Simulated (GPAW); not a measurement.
# InRh (Pm-3m): the Rh L₃ absorption edge, part 2 of 3

What does one-electron theory with a core hole give for the Rh L₃ edge of InRh (Pm-3m)?

GPAW 26.7.0; X-ray absorption from dipole matrix elements to empty bands, plane-wave PAW LDA.

So far. Step 2 (Ground state of the crystal): The mesh shows no gap, so the system is treated as a metal and the core electron is put at the Fermi level (neutral cell). Step 3 (Spectrum without a core hole, Rh atom 2): Main maxima below 30 eV (height): 0.6 eV (2.14), 19.4 eV (0.85) and 26.6 eV (0.81). At an L edge the dipole rule selects empty d (and weakly s) states on the absorber, and the strong line at the onset measures the empty part of its d band.

## (5) Spectrum with XCH, Rh atom 2

The holes are 5.5 Å apart. In GPAW the data set carries the hole's charge, so charge=0 means a charged cell and charge=-1 a neutral one. The excited electron is kept in the cell, where it fills the lowest empty states and screens the hole. After the field has converged, empty bands are computed with the density fixed and the dipole matrix elements are summed.

The input, xas.py:

```python
import numpy as np
from ase import Atoms
from ase.parallel import parprint, paropen
from gpaw import GPAW, PW, FermiDirac, Mixer, MixerDif, setup_paths
from gpaw.test import gen
setup_paths.insert(0, '.')
gen('Rh', name='fch2p', xcname='LDA', corehole=(2, 1, 1), write_xml=True)
from gpaw.mpi import world
world.barrier()

atoms = Atoms('In4Rh4',
    cell=[[3.196, 3.196, 3.196],
     [-3.196, 3.196, -3.196],
     [-3.196, 3.196, 3.196]],
    scaled_positions=[[0.5, 0, 0],
     [0, 0.5, 0],
     [0.5, 0.5, 0.5],
     [0, 0, 0.5],
     [0, 0, 0],
     [0.5, 0.5, 0],
     [0, 0.5, 0.5],
     [0.5, 0, 0.5]],
    pbc=True)
atoms.calc = calc = GPAW(legacy_gpaw=True, mode=PW(430, force_complex_dtype=True), xc='LDA', setups={4: 'fch2p'},
    kpts={'size': (6, 6, 6), 'gamma': True}, occupations=FermiDirac(0.1),
    charge=-1, mixer=Mixer(0.1, 5, 50), maxiter=150,
    convergence={'density': 0.0001, 'eigenstates': 1e-6}, txt='scf.txt')
energy = atoms.get_potential_energy() + calc.get_reference_energy()
ef = calc.get_fermi_level()
out = dict(energy=energy, fermi=ef, forces=atoms.get_forces().tolist())
parprint(f'all-electron energy {energy:.4f} eV, Fermi level {ef:.4f} eV')
ev = np.array([[calc.get_eigenvalues(k, s) for k in range(len(calc.get_ibz_k_points()))] for s in range(calc.get_number_of_spins())])
out['homo'], out['lumo'], out['counts'] = ev[ev < ef].max(), ev[ev > ef].min(), sorted(set((ev < ef).sum((0, 2)).tolist()))
out['filled'] = (ev[:, 0] < ef).sum(1).tolist()

from ase.units import Ha
from gpaw.xas import dipole_matrix_elements
nb = int(calc.get_number_of_electrons() / 2) + 101
top, nb = nb, nb + 8 + nb // 12
nscf = calc.fixed_density(kpts={'size': (6, 6, 6), 'gamma': True}, nbands=nb,
    convergence={'bands': top, 'eigenstates': 5e-3}, maxiter=60, txt='nscf.txt')
cell = atoms.cell.array
ops = [cell.T @ U.T @ np.linalg.inv(cell.T) for U in nscf.wfs.kd.symmetry.op_scc]
E = np.arange(-6, 34, 0.1)
fwhm = np.interp(E, [4, 25], [2.13, 3.5])
Y, X, zero, highest = 0, 0, 1e9, 1e9
for spin in range(nscf.get_number_of_spins()):
    wfs = nscf.wfs
    mine = wfs.bd.get_slice()  # this rank's bands
    A = dipole_matrix_elements(wfs.setups[4])
    eps = np.zeros((wfs.kd.nibzkpts, nb))
    d = np.zeros((3, A.shape[1], wfs.kd.nibzkpts, nb), complex)
    for kpt in wfs.kpt_u:
        if kpt.s == spin and 4 in kpt.P_ani:
            eps[kpt.k, mine] = kpt.eps_n * Ha
            d[:, :, kpt.k, mine] = (kpt.weight * wfs.nspins / 2) ** 0.5 * np.inner(A, kpt.P_ani[4])
    world.sum(eps)
    world.sum(d)
    T = np.einsum('amkn,bmkn->abkn', d, d.conj()).real
    T = sum(np.einsum('ai,ijkn,bj->abkn', R, T, R) for R in ops) / len(ops)
    empty = eps > ef
    zero, highest = min(zero, eps[empty].min()), min(highest, eps[:, top - 1].min())
    lines = [(eps, T, empty)] if spin == 0 else lines + [(eps, T, empty)]
for eps, T, empty in lines:
    f = np.einsum('aakn->akn', T).reshape(3, -1)
    x = eps.ravel() - zero
    w = np.interp(x, E, fwhm) / 2.35482
    g = np.exp(-0.5 * ((E[:, None] - x) / w) ** 2) / (w * (2 * np.pi) ** 0.5)
    Y = Y + (f * empty.ravel()) @ g.T
    X = X + (f * ~empty.ravel()) @ g.T
out.update(E=E.round(2).tolist(), xas=Y.tolist(), xes=X.tolist(), zero=zero, valid=highest - zero, nk=len(eps), nb=nb)
for i in range(0, len(E), 10):
    parprint(f'{E[i]:7.2f}', *(f'{v:10.3e}' for v in Y[:, i]))
import json
with paropen('out.json', 'w') as f:
    json.dump(out, f)
```

Command:

```bash
> OMP_NUM_THREADS=1 mpirun -n 4 gpaw python xas.py
```

Numbers of over 12 decimals in the logs are rounded to 6 here.

Output:

```text
Input parameters:
  charge: -1
  convergence: {density: 0.0001,
                eigenstates: 1e-06}
  kpts: {gamma: True,
         size: (6, 6, 6)}
  maxiter: 150
  mixer: {backend: pulay,
          beta: 0.1,
          method: separate,
          nmaxold: 5,
          weight: 50}
  mode: {ecut: 430.0,
         force_complex_dtype: True,
         name: pw}
  occupations: {fixmagmom: False,
                name: fermi-dirac,
                width: 0.1}
  setups: {4: fch2p}

Initialize ...

[... PAW data sets ...]

Reference energy: -1156324.633649  # eV

Spin-paired calculation

[... convergence settings ...]
Symmetries present (total): 48
  [... symmetry matrices ...]

216 k-points: 6 x 6 x 6 Monkhorst-Pack grid + [1/12,1/12,1/12]
16 k-points in the irreducible part of the Brillouin zone
       k-points in crystal coordinates                weights
   0:     0.00000000    0.00000000    0.00000000          1/216
   1:     0.16666667    0.00000000    0.16666667         12/216
   2:     0.16666667    0.16666667    0.16666667          6/216
   3:     0.33333333    0.00000000    0.16666667         24/216
   4:     0.33333333    0.00000000    0.33333333         12/216
   5:     0.33333333    0.16666667    0.33333333         24/216
   6:     0.33333333    0.33333333   -0.16666667         12/216
   7:     0.33333333    0.33333333    0.00000000          8/216
   8:     0.33333333    0.33333333    0.33333333          6/216
   9:     0.50000000    0.16666667   -0.16666667          8/216
          ...
  15:     0.50000000    0.50000000    0.50000000          1/216

Wave functions: Plane wave expansion
  Cutoff energy: 430.000 eV
  Number of coefficients (min, max): 2598, 2659
  Pulay-stress correction: 0.000000 eV/Ang^3 (de/decut=0.000000)
  Using FFTW library
  Wavefunction extrapolation:
    Improved wavefunction reuse through dual PAW basis

Occupation numbers: Fermi-Dirac:
  width: 0.1000  # eV

Eigensolver
   Davidson(niter=2)

Densities:
  Coarse grid: 27*27*27 grid
  Fine grid: 54*54*54 grid
  Total Charge: 0.000000

Density mixing:
  Method: separate
  Backend: pulay
  Linear mixing parameter: 0.1
  old densities: 5
  Width of damping distribution: 1.1
  Damping of long wavelength oscillations: 50

[... Hamiltonian set-up ...]
Number of atoms: 8
Number of atomic orbitals: 84
Number of bands in calculation: 72
Number of valence electrons: 113
Bands to converge: occupied

... initialized

Initializing position-dependent things.

Density initialized from atomic densities
Creating initial wave functions:
  72 bands from LCAO basis set

                 Rh
              In
            In      In

         Rh      Rh
               Rh
            In

Atomic positions and initial magnetic moments

Positions:
   0 In     1.598000    1.598000    1.598000    ( 0.0000,  0.0000,  0.0000)
   1 In    -1.598000    1.598000   -1.598000    ( 0.0000,  0.0000,  0.0000)
   2 In    -1.598000    4.794000    1.598000    ( 0.0000,  0.0000,  0.0000)
   3 In    -1.598000    1.598000    1.598000    ( 0.0000,  0.0000,  0.0000)
   4 Rh     0.000000    0.000000    0.000000    ( 0.0000,  0.0000,  0.0000)
   5 Rh     0.000000    3.196000    0.000000    ( 0.0000,  0.0000,  0.0000)
   6 Rh    -3.196000    3.196000    0.000000    ( 0.0000,  0.0000,  0.0000)
   7 Rh     0.000000    3.196000    3.196000    ( 0.0000,  0.0000,  0.0000)

Unit cell:
           periodic     x           y           z      points  spacing
  1. axis:    yes    3.196000    3.196000    3.196000    27     0.1674
  2. axis:    yes   -3.196000    3.196000   -3.196000    27     0.1674
  3. axis:    yes   -3.196000    3.196000    3.196000    27     0.1674

  Lengths:   5.535634   5.535634   5.535634
  Angles:   70.528779  70.528779 109.471221

Effective grid spacing dv^(1/3) = 0.1879

iter:   1   -68.240076
iter:   2   -64.503489   -1.37  -1.35
iter:   3   -62.980015   -1.45  -1.45
iter:   4   -63.305583   -1.46  -1.62
iter:   5   -62.361586   -1.88  -1.75
iter:   6   -62.384745   -3.17  -2.25
iter:   7   -62.324590   -2.76  -2.32
iter:   8   -62.285824   -3.06  -2.63
iter:   9   -62.285030c  -4.61  -3.08
iter:  10   -62.283614c  -4.09  -3.11
iter:  11   -62.283251c  -5.48  -3.54
iter:  12   -62.283013c  -5.31  -3.86
iter:  13   -62.283012c  -6.48c -4.20c

Converged after 13 iterations.

Dipole moment: (0.000000, -0.000000, 0.000000) |e|*Ang

Energy contributions relative to reference atoms: (reference = -1156324.633649)

Kinetic:        +90.199889
Potential:      -82.663307
External:        +0.000000
XC:             -69.366020
Entropy (-ST):   -0.146057
Local:           -0.380546
SIC:             +0.000000
--------------------------
Free energy:    -62.356040
Extrapolated:   -62.283012

Showing only first 2 kpts
 Kpt  Band  Eigenvalues  Occupancy
  0    54      9.44757    2.00000
  0    55      9.44757    2.00000
  0    56      9.80019    1.99984
  0    57      9.80019    1.99984

  1    54      9.52841    1.99999
  1    55      9.57734    1.99998
  1    56     10.02697    1.99843
[...]
Fermi level: 10.74212

No gap
No difference between direct/indirect transitions

Forces in eV/Ang:
  0 In    0.00000    0.00000    0.00000
  1 In   -0.00000    0.00000    0.00000
  2 In    0.00000    0.00000    0.00000
  3 In   -0.00000   -0.00000    0.00000
  4 Rh    0.00000    0.00000   -0.00000
  5 Rh    0.00000   -0.00000   -0.00000
  6 Rh    0.00000   -0.00000    0.00000
  7 Rh   -0.00000   -0.00000    0.00000
Scalar-relativistic atomic LDA calculation for Rh (Rhodium, Z=45)
Core hole in 2p state (2p occupation: 5.0)
750 radial gridpoints.
|------------------------------------------------|
|------------------------------------------------|
[... the atom generator's iteration count ...]

Energy contributions:
-------------------------
Kinetic:    +4829.239811
XC:          -129.207039
Potential:  -9365.729740
-------------------------
Total:      -4665.696968

state      eigenvalue         ekin         rmax
-----------------------------------------------
1s^2.0 :  -851.346455  1072.340614        0.021
2s^2.0 :  -126.463466   222.705044        0.119
2p^5.0 :  -114.348975   213.559056        0.095
3s^2.0 :   -23.369923    61.924213        0.347
3p^6.0 :   -19.267692    57.849813        0.339
3d^10.0:   -12.655616    52.867088        0.282
4s^2.0 :    -3.613798    15.570894        0.860
4p^6.0 :    -2.410246    12.987048        0.913
4d^8.0 :    -0.678612     7.590810        1.071
5s^1.0 :    -0.461536     1.944474        2.392
5p^0.0 :    -0.271405     1.182496        2.971
-----------------------------------------------
(units: Bohr and Hartree)

Generating PAW setup
Kinetic energy of the core from tauc = 4796.932611663396
Cutoffs:
rc(s)=2.400
rc(p)=2.610
rc(d)=2.350
rc(vbar)=2.390
rc(comp)=2.290
rc(nct)=2.610

Kinetic energy of the core states: 4688.646565
Charge: 1.0
Core electrons: 29.0
Valence electrons: 15.0
Pseudo-core charge: 0.067143
Shape function alpha=1.907
Pseudo-electron charge 4.859126
state    eigenvalue         norm
--------------------------------
5s(1) :    -0.461536     1.051040
*s    :     0.538464
4p(6) :    -2.410246     0.093440
5p(0) :    -0.271405     1.009516
4d(8) :    -0.678612     0.397538
*d    :     0.321388
--------------------------------

Diagonalizing with gridspacing h=0.050

state   all-electron     PAW
-------------------------------
5s:      -0.461536    -0.461784
4p:      -2.410246    -2.410403
4d:      -0.678612    -0.679454
*f:                   -0.022353
-------------------------------
all-electron energy -1156386.9167 eV, Fermi level 10.7421 eV
[...]
31.00  3.881e-06  3.881e-06  3.881e-06
  32.00  3.658e-06  3.658e-06  3.658e-06
  33.00  3.708e-06  3.708e-06  3.708e-06
```

Run time: 53 s. Hardware: 4 MPI ranks of Intel Xeon 6975P-C (Granite Rapids), shared host; peak memory 0.32 GiB; 3.5 min of CPU time.

The Rh L₃ spectrum, Rh atom 2, excited-electron core hole (neutral cell) (energy from the lowest empty level; intensity scaled to a mean of 1 over the first 20 eV):

```csv
E (eV),intensity
-2.0,0.04
-1.4,0.15
-0.8,0.42
-0.2,0.81
0.4,1.14
1.0,1.25
1.6,1.25
2.2,1.29
2.8,1.37
3.4,1.39
4.0,1.33
4.6,1.29
5.2,1.31
5.8,1.34
6.4,1.28
7.0,1.14
7.6,0.99
8.2,0.86
8.8,0.78
9.4,0.73
10.0,0.72
10.6,0.75
11.2,0.77
11.8,0.79
12.4,0.79
13.0,0.78
13.6,0.79
14.2,0.81
14.8,0.82
15.4,0.82
16.0,0.81
16.6,0.82
17.2,0.86
17.8,0.92
18.4,0.99
19.0,1.02
19.6,1.01
20.2,0.97
20.8,0.93
21.4,0.90
22.0,0.89
22.6,0.89
23.2,0.90
23.8,0.92
24.4,0.93
25.0,0.94
25.6,0.95
26.2,0.96
26.8,0.95
27.4,0.94
28.0,0.90
28.6,0.86
29.2,0.81
29.8,0.76
30.4,0.71
31.0,0.67
31.6,0.64
```

Main maxima below 30 eV (height): 3.2 eV (1.39), 5.8 eV (1.34), 19.2 eV (1.02) and 26.4 eV (0.96). 

## (6) Spectrum with FCH, Rh atom 2

The holes are 5.5 Å apart. In GPAW the data set carries the hole's charge, so charge=0 means a charged cell and charge=-1 a neutral one. The excited electron is left out and a uniform background balances the charge. After the field has converged, empty bands are computed with the density fixed and the dipole matrix elements are summed.

Changed against the first core-hole run: core hole to FCH.

xas.py: that of step 5 with these lines changed.

```diff
@@ -25,3 +25,3 @@
     kpts={'size': (6, 6, 6), 'gamma': True}, occupations=FermiDirac(0.1),
-    charge=-1, mixer=Mixer(0.1, 5, 50), maxiter=150,
+    charge=0, mixer=Mixer(0.1, 5, 50), maxiter=150,
     convergence={'density': 0.0001, 'eigenstates': 1e-6}, txt='scf.txt')
```

Output:

```text
Input parameters:
  convergence: {density: 0.0001,
                eigenstates: 1e-06}
  kpts: {gamma: True,
         size: (6, 6, 6)}
  maxiter: 150
  mixer: {backend: pulay,
          beta: 0.1,
          method: separate,
          nmaxold: 5,
          weight: 50}
  mode: {ecut: 430.0,
         force_complex_dtype: True,
         name: pw}
  occupations: {fixmagmom: False,
                name: fermi-dirac,
[...]
*d    :     0.321388
--------------------------------

Diagonalizing with gridspacing h=0.050

state   all-electron     PAW
-------------------------------
5s:      -0.461536    -0.461784
4p:      -2.410246    -2.410403
4d:      -0.678612    -0.679454
*f:                   -0.022353
-------------------------------
all-electron energy -1156397.5032 eV, Fermi level 10.3917 eV
[...]
32.00  3.708e-06  3.708e-06  3.708e-06
  33.00  3.651e-06  3.651e-06  3.651e-06
[key lines of the parts left out:]
Converged after 14 iterations.
Dipole moment: (0.000000, -0.000000, 0.000000) |e|*Ang
Free energy:    -72.928199
Fermi level: 10.39174
```

The job ended after 47 s (4 MPI ranks; peak memory 0.33 GiB; 3.1 min of CPU time).

| E (eV) | first run | this run |
| --- | --- | --- |
| -2.0 | 0.04 | 0.04 |
| -1.0 | 0.31 | 0.36 |
| 0.0 | 0.94 | 1.09 |
| 1.0 | 1.25 | 1.40 |
| 2.0 | 1.26 | 1.25 |
| 3.0 | 1.39 | 1.33 |
| 4.0 | 1.33 | 1.33 |
| 5.0 | 1.30 | 1.25 |
| 6.0 | 1.33 | 1.29 |
| 7.0 | 1.14 | 1.20 |
| 8.0 | 0.90 | 0.97 |
| 9.0 | 0.76 | 0.79 |
| 10.0 | 0.72 | 0.72 |
| 11.0 | 0.77 | 0.74 |
| 12.0 | 0.79 | 0.78 |
| 13.0 | 0.78 | 0.78 |
| 14.0 | 0.80 | 0.79 |
| 15.0 | 0.82 | 0.81 |
| 16.0 | 0.81 | 0.80 |
| 17.0 | 0.84 | 0.80 |
| 18.0 | 0.95 | 0.89 |
| 19.0 | 1.02 | 0.99 |
| 20.0 | 0.99 | 1.00 |
| 21.0 | 0.92 | 0.94 |
| 22.0 | 0.89 | 0.90 |
| 23.0 | 0.90 | 0.89 |
| 24.0 | 0.92 | 0.90 |
| 25.0 | 0.94 | 0.92 |
| 26.0 | 0.95 | 0.94 |
| 27.0 | 0.95 | 0.95 |
| 28.0 | 0.90 | 0.92 |
| 29.0 | 0.83 | 0.86 |
| 30.0 | 0.74 | 0.77 |
| 31.0 | 0.67 | 0.69 |
| 32.0 | 0.63 | 0.64 |

The scaled spectrum changes by 5 % r.m.s. Another feature, at 0.8 eV (1.41), becomes the highest below 24 eV; the one at 3.2 eV (1.39) is now at 3.6 eV (1.36).

The photon energy of the zero moves by -0.17 eV.

## (7) Reference energy of the cell

The cell and mesh change for the next run, so it gets a reference energy of its own.

The input, scf.py:

```python
import numpy as np
from ase import Atoms
from ase.parallel import parprint, paropen
from gpaw import GPAW, PW, FermiDirac, Mixer, MixerDif, setup_paths
from gpaw.test import gen
setup_paths.insert(0, '.')
gen('Rh', name='nch2p', xcname='LDA', corehole=(2, 1, 0), write_xml=True)
from gpaw.mpi import world
world.barrier()

atoms = Atoms('InRh',
    cell=[[3.196, 0, 0],
     [0, 3.196, 0],
     [0, 0, 3.196]],
    scaled_positions=[[0.5, 0.5, 0.5],
     [0, 0, 0]],
    pbc=True)
atoms.calc = calc = GPAW(legacy_gpaw=True, mode=PW(430, force_complex_dtype=True), xc='LDA', setups={1: 'nch2p'},
    kpts={'size': (8, 8, 8), 'gamma': True}, occupations=FermiDirac(0.1),
    charge=0, mixer=Mixer(0.1, 5, 50), maxiter=150,
    convergence={'density': 0.0001, 'eigenstates': 1e-6}, txt='scf.txt')
energy = atoms.get_potential_energy() + calc.get_reference_energy()
ef = calc.get_fermi_level()
out = dict(energy=energy, fermi=ef, forces=atoms.get_forces().tolist())
parprint(f'all-electron energy {energy:.4f} eV, Fermi level {ef:.4f} eV')
ev = np.array([[calc.get_eigenvalues(k, s) for k in range(len(calc.get_ibz_k_points()))] for s in range(calc.get_number_of_spins())])
out['homo'], out['lumo'], out['counts'] = ev[ev < ef].max(), ev[ev > ef].min(), sorted(set((ev < ef).sum((0, 2)).tolist()))
out['filled'] = (ev[:, 0] < ef).sum(1).tolist()
import json
with paropen('out.json', 'w') as f:
    json.dump(out, f)
```

Command:

```bash
> OMP_NUM_THREADS=1 mpirun -n 4 gpaw python scf.py
```

Output:

```text
Input parameters:
  convergence: {density: 0.0001,
                eigenstates: 1e-06}
  kpts: {gamma: True,
         size: (8, 8, 8)}
  maxiter: 150
  mixer: {backend: pulay,
          beta: 0.1,
          method: separate,
          nmaxold: 5,
          weight: 50}
  mode: {ecut: 430.0,
         force_complex_dtype: True,
         name: pw}
  occupations: {fixmagmom: False,
                name: fermi-dirac,
[...]
*s    :     0.831624
4p(6) :    -1.857314     0.120652
5p(0) :    -0.035593     0.998302
4d(8) :    -0.225910     0.506540
*d    :     0.774090
--------------------------------

Diagonalizing with gridspacing h=0.050

state   all-electron     PAW
-------------------------------
5s:      -0.168376    -0.168508
4p:      -1.857314    -1.857524
4d:      -0.225910    -0.226752
*f:                    0.069742
-------------------------------
all-electron energy -289856.4248 eV, Fermi level 10.7625 eV
[key lines of the parts left out:]
Converged after 13 iterations.
Dipole moment: (0.000000, -0.000000, -0.000000) |e|*Ang
Free energy:    -13.019850
Fermi level: 10.76249
```

It took 5 s on 4 MPI ranks; peak memory 0.17 GiB.

[end of part 2 of 3]

[Banner, clock and machine lines of the logs are left out without a mark of their own.]

[Logs are printed without paths, hosts, clocks, repeated set-up lines and the standing remarks that a program may print on its own settings, such as how far it seeks lower states.]

[Hosts, paths, dates, database ids (printed as entryN), source tags and the programs' standing remarks are cut or masked in the printed files.]

[Lists of maxima count a maximum above −3 eV only where it reaches 4 % of the highest in the window and stands out from its surroundings by 2 % of it (1.5 % where it reaches 55 %); shoulders and weaker maxima are passed over, and of the rest the first, up to two pre-edge ones and the few strongest are named.]
